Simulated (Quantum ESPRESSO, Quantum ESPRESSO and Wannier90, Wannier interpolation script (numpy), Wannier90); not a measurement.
# 2H PtTe2 monolayer: spin Hall conductivity from Wannier functions

Aim: the intrinsic spin Hall conductivity of 2H PtTe2 monolayer and its change with filling.

Method: PBE, plane waves, spinors with spin–orbit coupling; Wannier interpolation, in Quantum ESPRESSO and Wannier90.

## 1. The starting structure

The cell holds 3 atoms: 1 Pt and 2 Te. Cell: a = 3.491 Å, b = 3.491 Å, c = 16.550 Å, α = 90.0°, β = 90.0°, γ = 120.0°. own sheet built from covalent radii, 13 A of vacuum; start for a relaxation. Vacuum lies along c.

 

## 2. Coarse relaxation

The built sheet is only a guess, so atoms and in-plane cell are relaxed first, cheaply: no spin–orbit coupling and a coarse mesh. The height of the cell is held.

relax.in

```
&control
  calculation = 'vc-relax', prefix = 'w', outdir = './tmp', pseudo_dir = './pseudo', forc_conv_thr = 2e-03, etot_conv_thr = 1e-5, nstep = 45
/
&system
  ibrav = 0, nat = 3, ntyp = 2
  ecutwfc = 76
  occupations = 'smearing', smearing = 'fd', degauss = 0.003675
/
&electrons
  conv_thr = 1e-09, mixing_beta = 0.4, electron_maxstep = 100
/
&ions
/
&cell
  cell_dofree = '2Dxy', press_conv_thr = 2.0
/
CELL_PARAMETERS angstrom
 3.4907600000 0.0000000000 0.0000000000
 -1.7453800000 3.0230870000 0.0000000000
 0.0000000000 0.0000000000 16.5500000000
ATOMIC_SPECIES
 Pt 1.0 Pt.upf
 Te 1.0 Te.upf
ATOMIC_POSITIONS crystal
 Pt 0.0000000000 0.0000000000 0.5000000000
 Te 0.3333333300 0.6666666700 0.6072145300
 Te 0.3333333300 0.6666666700 0.3927854700
K_POINTS automatic
 5 5 1 0 0 0
```

Run with:

```
> OMP_NUM_THREADS=1 mpirun -n 4 pw.x -nk 4 -in relax.in > relax.out
```

Output:

```text
[excerpt: banner, timings and solver notes left out]
Program PWSCF v.7.5 starts
     bravais-lattice index     =            0
     lattice parameter (alat)  =       6.5966  a.u.
     unit-cell volume          =    1178.5967 (a.u.)^3
     number of atoms/cell      =            3
     number of atomic types    =            2
     number of electrons       =        50.00
     number of Kohn-Sham states=           30
[...]
Called by electrons:
     Called by c_bands:
     Called by *egterg:
     Called by h_psi:
                                        0.00s GPU  (     855 calls)
     General routines
     Parallel routines
=------------------------------------------------------------------------------=
   JOB DONE.
=------------------------------------------------------------------------------=
=------------------------------------------------------------------------------=
   JOB DONE.
=------------------------------------------------------------------------------=
[key lines of the parts left out:]
!    total energy              =    -680.62478537 Ry
the Fermi energy is     2.3017 ev
convergence has been achieved in  12 iterations
```

It took 2.2 min on 4 MPI ranks of Arm Neoverse V2, shared host.

Over 11 geometries the lattice constant goes from 3.491 to 3.763 Å and the thickness between the outer atoms from 3.55 to 3.31 Å; the total force ends at 0.0021 eV/Å.

## 3. Relaxation

A finer mesh and a tighter force limit finish the relaxation; a new start also renews the basis for the changed cell.

relax.in

```
&control
  calculation = 'vc-relax', prefix = 'w', outdir = './tmp', pseudo_dir = './pseudo', forc_conv_thr = 4e-04, etot_conv_thr = 1e-5, nstep = 45
/
&system
  ibrav = 0, nat = 3, ntyp = 2
  ecutwfc = 76
  occupations = 'smearing', smearing = 'fd', degauss = 0.003675
/
&electrons
  conv_thr = 1e-09, mixing_beta = 0.4, electron_maxstep = 100
/
&ions
/
&cell
  cell_dofree = '2Dxy', press_conv_thr = 0.5
/
CELL_PARAMETERS angstrom
 3.7631647655 0.0000000000 0.0000000000
 -1.8815823828 3.2589962856 0.0000000000
 0.0000000000 0.0000000000 16.5500000000
ATOMIC_SPECIES
 Pt 1.0 Pt.upf
 Te 1.0 Te.upf
ATOMIC_POSITIONS crystal
 Pt -0.0000000000 -0.0000000000 0.5000000000
 Te 0.3333333333 0.6666666667 0.5998709333
 Te 0.3333333333 0.6666666667 0.4001290667
K_POINTS automatic
 7 7 1 0 0 0
```

Output:

```text
[excerpt: banner, timings and solver notes left out]
[banner, memory and clock lines left out]
     bravais-lattice index     =            0
     lattice parameter (alat)  =       7.1114  a.u.
     unit-cell volume          =    1369.7197 (a.u.)^3
     number of atoms/cell      =            3
     number of atomic types    =            2
     number of electrons       =        50.00
     number of Kohn-Sham states=           30
[...]
total   stress  (Ry/bohr**3)                   (kbar)     P=        0.60
   0.00000768   0.00000000   0.00000000            1.13        0.00        0.00
   0.00000000   0.00000768   0.00000000            0.00        1.13        0.00
   0.00000000   0.00000000  -0.00000318            0.00        0.00       -0.47
     XML data file, charge density, pseudopotentials, collected wavefunctions
                                        0.00s GPU  (     886 calls)
                                        0.00s GPU  (     886 calls)
[key lines of the parts left out:]
!    total energy              =    -680.62949622 Ry
the Fermi energy is     2.0587 ev
convergence has been achieved in  12 iterations
```

It took 2.6 min on 4 MPI ranks.

Over 12 geometries the lattice constant goes from 3.763 to 3.885 Å and the thickness between the outer atoms from 3.31 to 3.12 Å; the total force ends at 0.0063 eV/Å.

## 4. The state with spin–orbit coupling

Without spin–orbit coupling the spin Hall conductivity of a non-magnetic crystal vanishes, so the run uses two-component states. It also sets the energy scale for the windows of the Wannier step.

scf.in

```
&control
  calculation = 'scf', prefix = 'w', outdir = './tmp', pseudo_dir = './pseudo'
/
&system
  ibrav = 0, nat = 3, ntyp = 2
  ecutwfc = 71
  occupations = 'smearing', smearing = 'fd', degauss = 0.003675
  nbnd = 59
  noncolin = .true., lspinorb = .true.
/
&electrons
  conv_thr = 1e-09, mixing_beta = 0.4, mixing_mode = 'plain', electron_maxstep = 100
/
CELL_PARAMETERS angstrom
 3.88513987 0.00000000 0.00000000
 -1.94256993 3.36462982 0.00000000
 0.00000000 0.00000000 16.55000000
ATOMIC_SPECIES
 Pt 1.0 Pt.upf
 Te 1.0 Te.upf
ATOMIC_POSITIONS crystal
 Pt -0.00000000 -0.00000000 0.50000000
 Te 0.33333333 0.66666667 0.59434062
 Te 0.33333333 0.66666667 0.40565938
K_POINTS automatic
 6 6 1 0 0 0
```

Run with:

```
> OMP_NUM_THREADS=1 mpirun -n 4 pw.x -nk 4 -in scf.in > scf.out
```

Output:

```text
[excerpt: banner, timings and solver notes left out]
[banner, memory and clock lines left out]
     bravais-lattice index     =            0
     lattice parameter (alat)  =       7.3419  a.u.
     unit-cell volume          =    1459.9519 (a.u.)^3
     number of atoms/cell      =            3
     number of atomic types    =            2
     number of electrons       =        50.00
     number of Kohn-Sham states=           59
     kinetic-energy cutoff     =      71.0000  Ry
     charge density cutoff     =     284.0000  Ry
     scf convergence threshold =      1.0E-09
     mixing beta               =       0.4000
     number of iterations used =            8  plain     mixing
     Exchange-correlation= PBE
                           (   1   4   3   4   0   0   0)
     Non magnetic calculation with spin-orbit
     celldm(1)=   7.341850  celldm(2)=   0.000000  celldm(3)=   0.000000
     celldm(4)=   0.000000  celldm(5)=   0.000000  celldm(6)=   0.000000
     crystal axes: (cart. coord. in units of alat)
               a(1) = (   1.000000   0.000000   0.000000 )
               a(2) = (  -0.500000   0.866025   0.000000 )
               a(3) = (   0.000000   0.000000   4.259821 )
     reciprocal axes: (cart. coord. in units 2 pi/alat)
               b(1) = (  1.000000  0.577350 -0.000000 )
               b(2) = (  0.000000  1.154701  0.000000 )
               b(3) = (  0.000000 -0.000000  0.234752 )
     PseudoPot. # 1 for Pt read from file:
     ./pseudo/Pt.upf
     Pseudo is Norm-conserving + core correction, Zval = 18.0
     Generated using ONCVPSP code by D. R. Hamann
     PseudoPot. # 2 for Te read from file:
     ./pseudo/Te.upf
     Pseudo is Norm-conserving + core correction, Zval = 16.0
     Generated using ONCVPSP code by D. R. Hamann
     atomic species   valence    mass     pseudopotential
     Pt               18.00     1.00000     Pt( 1.00)
     Te               16.00     1.00000     Te( 1.00)
     12 Sym. Ops. (no inversion) found
   Cartesian axes
     site n.     atom                  positions (alat units)
         1        Pt     tau(   1) = (   0.0000000   0.0000000   2.1299104  )
         2        Te     tau(   2) = (  -0.0000000   0.5773503   2.5317846  )
         3        Te     tau(   3) = (  -0.0000000   0.5773503   1.7280363  )
     number of k points=     7  Fermi-Dirac smearing, width (Ry)=  0.0037
                       cart. coord. in units 2pi/alat
        k(    1) = (   0.0000000   0.0000000   0.0000000), wk =   0.0277778
[... cut ...]
   -36.3678 -36.3678 -36.3595 -36.3595 -36.3588 -36.3588 -36.3579 -36.3579
   -34.9089 -34.9089 -34.9024 -34.9024 -34.8946 -34.8946 -34.8924 -34.8924
   -34.8905 -34.8905 -34.8859 -34.8859 -10.1931 -10.1931  -8.9786  -8.9786
    -4.3894  -4.3894  -3.0673  -3.0673  -2.8840  -2.8840  -2.6661  -2.6661
    -1.5675  -1.5675  -0.9499  -0.9499  -0.3706  -0.3706  -0.1985  -0.1985
     0.4627   0.4627   3.2612   3.2612   3.3997   3.3997   4.0975   4.0975
     6.7161   6.7162   6.9006
          k = 0.1667 0.2887 0.0000 ( 14720 PWs)   bands (ev):
   -96.6142 -96.6142 -61.9099 -61.9099 -47.0572 -47.0571 -46.8822 -46.8821
   -36.3682 -36.3679 -36.3609 -36.3603 -36.3593 -36.3591 -36.3585 -36.3577
   -34.9096 -34.9094 -34.9021 -34.9017 -34.8951 -34.8949 -34.8934 -34.8931
   -34.8919 -34.8915 -34.8870 -34.8867 -10.7450 -10.7284  -9.2540  -9.2474
    -3.6688  -3.6200  -3.1826  -3.1001  -2.8549  -2.7917  -2.4830  -2.4251
    -1.8905  -1.8848  -1.2684  -1.0458   0.3035   0.3497   0.7103   0.8649
     1.1196   1.2588   1.9655   2.1933   3.1415   3.2358   5.8573   5.9544
     6.4437   6.4987   7.0623
          k = 0.1667 0.4811 0.0000 ( 14767 PWs)   bands (ev):
   -96.6142 -96.6142 -61.9102 -61.9102 -47.0578 -47.0577 -46.8843 -46.8841
   -36.3681 -36.3673 -36.3601 -36.3590 -36.3589 -36.3588 -36.3584 -36.3574
   -34.9091 -34.9086 -34.9026 -34.9019 -34.8945 -34.8941 -34.8922 -34.8922
   -34.8911 -34.8908 -34.8863 -34.8857 -10.2293 -10.1869  -8.9865  -8.9709
    -4.1365  -4.0451  -3.3927  -3.3034  -2.9052  -2.6617  -2.3523  -2.3348
    -1.7092  -1.6353  -1.5915  -1.1039  -0.6315  -0.6247  -0.3654  -0.2278
     0.5716   0.9588   2.4418   2.4841   3.2874   3.3446   4.8217   4.9767
     7.0531   7.3354   7.7454
          k = 0.3333 0.5774 0.0000 ( 14808 PWs)   bands (ev):
   -96.6142 -96.6142 -61.9103 -61.9103 -47.0581 -47.0579 -46.8851 -46.8848
   -36.3681 -36.3670 -36.3600 -36.3591 -36.3588 -36.3585 -36.3581 -36.3571
   -34.9089 -34.9082 -34.9028 -34.9018 -34.8941 -34.8930 -34.8929 -34.8916
   -34.8911 -34.8908 -34.8863 -34.8855 -10.0506  -9.9808  -8.8901  -8.8652
    -4.0230  -3.8186  -3.5998  -3.5964  -2.6829  -2.6136  -2.4386  -2.4102
    -1.9613  -1.9214  -1.5149  -1.1033  -1.0860  -0.8158  -0.7179  -0.6852
     0.5234   1.1796   2.0548   2.1074   3.3561   3.5216   5.2582   5.4344
     5.7276   5.9864   8.4907
     the Fermi energy is     2.0561 ev
!    total energy              =    -680.87944363 Ry
     estimated scf accuracy    <          5.2E-10 Ry
     smearing contrib. (-TS)   =      -0.00137701 Ry
     internal energy E=F+TS    =    -680.87806662 Ry
     The total energy is F=E-TS. E is the sum of the following terms:
     one-electron contribution =   -2086.36805350 Ry
     hartree contribution      =    1043.22901272 Ry
     xc contribution           =    -146.10389956 Ry
     ewald contribution        =     508.36487372 Ry
     convergence has been achieved in  10 iterations
     XML data file, charge density, pseudopotentials, collected wavefunctions
                                        0.00s GPU  (     119 calls)
                                        0.00s GPU  (     119 calls)
```

Wall time 62 s (4 MPI ranks).

This step gave:

* Fermi energy: 2.056 eV

The run, held to time reversal, converged; its Fermi energy lies at 2.06 eV on this program's zero.

## 5. Reference path

A path that lies mostly off the mesh serves as the test of the interpolation.

bands.in

```
&control
  calculation = 'bands', prefix = 'w', outdir = './tmp', pseudo_dir = './pseudo', verbosity = 'low'
/
&system
  ibrav = 0, nat = 3, ntyp = 2
  ecutwfc = 71
  occupations = 'smearing', smearing = 'fd', degauss = 0.003675
  nbnd = 59
  noncolin = .true., lspinorb = .true.
/
&electrons
  conv_thr = 1e-09, mixing_beta = 0.4, mixing_mode = 'plain', electron_maxstep = 100, diago_full_acc = .true.
/
CELL_PARAMETERS angstrom
 3.88513987 0.00000000 0.00000000
 -1.94256993 3.36462982 0.00000000
 0.00000000 0.00000000 16.55000000
ATOMIC_SPECIES
 Pt 1.0 Pt.upf
 Te 1.0 Te.upf
ATOMIC_POSITIONS crystal
 Pt -0.00000000 -0.00000000 0.50000000
 Te 0.33333333 0.66666667 0.59434062
 Te 0.33333333 0.66666667 0.40565938
K_POINTS crystal_b
4
 0.00000000 0.00000000 0.00000000 10
 0.50000000 -0.00000000 0.00000000 10
 0.33333333 0.33333333 0.00000000 10
 0.00000000 0.00000000 0.00000000 10
```

Run with:

```
> OMP_NUM_THREADS=1 mpirun -n 4 pw.x -nk 4 -in bands.in > bands.out
```

Output:

```text
[excerpt: banner, timings and solver notes left out]
[banner, memory and clock lines left out]
     bravais-lattice index     =            0
     lattice parameter (alat)  =       7.3419  a.u.
     unit-cell volume          =    1459.9519 (a.u.)^3
     number of atoms/cell      =            3
     number of atomic types    =            2
     number of electrons       =        50.00
     number of Kohn-Sham states=           59
     kinetic-energy cutoff     =      71.0000  Ry
     charge density cutoff     =     284.0000  Ry
     Exchange-correlation= PBE
[...]
-36.3687 -36.3687 -36.3625 -36.3625 -36.3595 -36.3595 -36.3588 -36.3588
   -34.9107 -34.9107 -34.9013 -34.9013 -34.8963 -34.8963 -34.8959 -34.8959
   -34.8920 -34.8920 -34.8883 -34.8883 -11.4254 -11.4254  -9.6306  -9.6306
    -3.9110  -3.9110  -3.0024  -3.0024  -2.4783  -2.4783  -2.3454  -2.3454
    -1.6686  -1.6686  -0.4725  -0.4725   0.6830   0.6830   2.6129   2.6129
     2.8678   2.8678   3.1081   3.1081   3.4162   3.4162   4.6733   4.6733
     5.6685   5.6685   6.0636
     XML data file, pseudopotentials, collected wavefunctions
                                        0.00s GPU  (     353 calls)
                                        0.00s GPU  (     353 calls)
```

Elapsed: 3.2 min, on 4 MPI ranks.

## 6. States on the Wannier mesh

This interface needs every point of a uniform mesh, without symmetry, and many empty states for the outer window.

nscf.in

```
&control
  calculation = 'nscf', prefix = 'w', outdir = './tmp', pseudo_dir = './pseudo', verbosity = 'low'
/
&system
  ibrav = 0, nat = 3, ntyp = 2
  ecutwfc = 71
  occupations = 'smearing', smearing = 'fd', degauss = 0.003675
  nbnd = 122
  noncolin = .true., lspinorb = .true.
  nosym = .true., noinv = .true.
/
&electrons
  conv_thr = 1e-09, mixing_beta = 0.4, mixing_mode = 'plain', electron_maxstep = 100, diago_full_acc = .true.
/
CELL_PARAMETERS angstrom
 3.88513987 0.00000000 0.00000000
 -1.94256993 3.36462982 0.00000000
 0.00000000 0.00000000 16.55000000
ATOMIC_SPECIES
 Pt 1.0 Pt.upf
 Te 1.0 Te.upf
ATOMIC_POSITIONS crystal
 Pt -0.00000000 -0.00000000 0.50000000
 Te 0.33333333 0.66666667 0.59434062
 Te 0.33333333 0.66666667 0.40565938
K_POINTS crystal
16
 0.0000000000 0.0000000000 0.0000000000 0.06250000
 0.0000000000 0.2500000000 0.0000000000 0.06250000
 0.0000000000 0.5000000000 0.0000000000 0.06250000
 ... (the rest of the uniform mesh)
```

Run with:

```
> OMP_NUM_THREADS=1 mpirun -n 4 pw.x -nk 4 -in nscf.in > nscf.out
```

Output:

```text
[excerpt: banner, timings and solver notes left out]
[banner, memory and clock lines left out]
     bravais-lattice index     =            0
     lattice parameter (alat)  =       7.3419  a.u.
     unit-cell volume          =    1459.9519 (a.u.)^3
     number of atoms/cell      =            3
     number of atomic types    =            2
     number of electrons       =        50.00
     number of Kohn-Sham states=          122
     kinetic-energy cutoff     =      71.0000  Ry
     charge density cutoff     =     284.0000  Ry
[...]
13.2219  13.2236  13.3395  13.3482  14.7426  14.9221  15.2206  15.2316
    15.4432  15.6763  16.0671  16.1714  16.2848  16.3833  16.4493  16.4640
    16.6468  16.6768  16.8006  16.8118  17.2425  17.2608  17.5045  17.5082
    17.9435  18.1204  18.7124  18.7354  19.3777  19.4223  19.6505  19.6584
    19.7691  19.7879
     the Fermi energy is     2.1480 ev
     (compare with:     2.0561 eV, computed in scf)
     XML data file, pseudopotentials, collected wavefunctions
                                        0.00s GPU  (     221 calls)
                                        0.00s GPU  (     221 calls)
```

It took 4.9 min on 4 MPI ranks.

## 7. Overlaps, projections and spin matrices

Overlaps between neighbouring points give spreads and the position operator; the spin matrices serve the spin current.

pw2wan.in

```
&inputpp
  outdir = './tmp', prefix = 'w', seedname = 'w'
  write_mmn = .true., write_amn = .true., write_spn = .true., spn_formatted = .true.
/
```

Run with:

```
> OMP_NUM_THREADS=1 mpirun -n 4 pw2wannier90.x -in pw2wan.in > pw2wannier90.out
```

Output:

```text
[excerpt: banner, timings and solver notes left out]
[banner, memory and clock lines left out]
     Reading nscf_save data
     ./tmp/w.save/
     IMPORTANT: XC functional enforced from input :
     Exchange-correlation= PBE
                           (   1   4   3   4   0   0   0)
     Any further DFT definition will be discarded
     Please, verify this is what you really want
     Reading collected, re-writing distributed wavefunctions
      Spin CASE ( non-collinear )
  Wannier mode is: standalone
  -----------------
  *** Reading nnkp
  -----------------
[...]
0.000000    0.000000    2.129910  2  1  1    1.000000
[... cut ...]
  *** Compute  A projections
  Number of local k points =       16
  AMN calculated
  ---------------
  *** Compute  M
  ---------------
  Number of local k points =       16
  MMN calculated
  ------------------
  *** Compute  Spin
  ------------------
  Number of local k points =       16
  SPIN calculated
  *** Orbital terms are not computed
  *** SHC terms are not computed
  ----------------
  *** Write bands
  ----------------
  *** Plot info is not printed
  *** Parity info is not printed
  ------------
  *** Stop pp
  ------------
     Internal routines:
     Internal routines:
```

Elapsed: 34 s, on 4 MPI ranks.

(Continued in part 2 of 3.)

[Logs and program files are shortened in this print: banners, set-up blocks, solver, clock and traceback lines can be left out without a mark of their own.]

[Logs are printed without paths, hosts, clocks, repeated set-up lines and the standing remarks that a program may print on its own settings, such as how far it seeks lower states.]

[Hosts, paths, dates, database ids (printed as entryN), source tags and the programs' standing remarks are cut or masked in the printed files.]

[Where a cell is said to come from a database of computed structures, the database is the Materials Project.]

[Lattice constants of own cells that a recipe calls measured were typed without a cited source.]
